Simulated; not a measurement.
# Calculated records

```xyz
8
Lattice="6.091 0.000 0.000 -3.046 5.275 0.000 0.000 0.000 4.421" Properties=species:S:1:pos:R:3 pbc="T T T" subject="CaZn7: relaxing a made-up structure" method="DFT, PBE, plane-wave PAW, files of the set soft_1, scalar-relativistic, no spin, cell and ions relaxed at zero pressure; PAW set soft_1 (and 1 further level or step)" program="unnamed code" settings_of_one_run="cutoff 420 eV, 5×5×6 k-mesh, Fermi-Dirac occupations, smearing width 0.05 eV, PAW set soft 1" cost="2 runs, 59 s in all on 4 threads of Arm Neoverse V1, shared host (the runs of this entry)" notes="Bands cross the Fermi level, so it is a metal or semimetal at this level." space_group_relaxed="P-6m2" conventional_cell="a = 6.091, b = 6.091, c = 4.421 Å; α = 90.0°, β = 90.0°, γ = 120.0°" volume_per_atom="17.76 Å³ (guess 18.35)"
Zn    3.046    1.758    0.000
Zn    1.370    4.308    0.000
Zn   -1.370    4.308    0.000
Zn    0.000    1.934    0.000
Zn    3.046   -0.060    2.210
Zn    1.471    2.668    2.210
Zn    4.620    2.668    2.210
Ca    0.000    0.000    2.210
```

[Logs are printed without paths, hosts, clocks, repeated set-up lines and the standing remarks that a program may print on its own settings, such as how far it seeks lower states.]

[Hosts, paths, dates, database ids (printed as entryN), source tags and the programs' standing remarks are cut or masked in the printed files.]
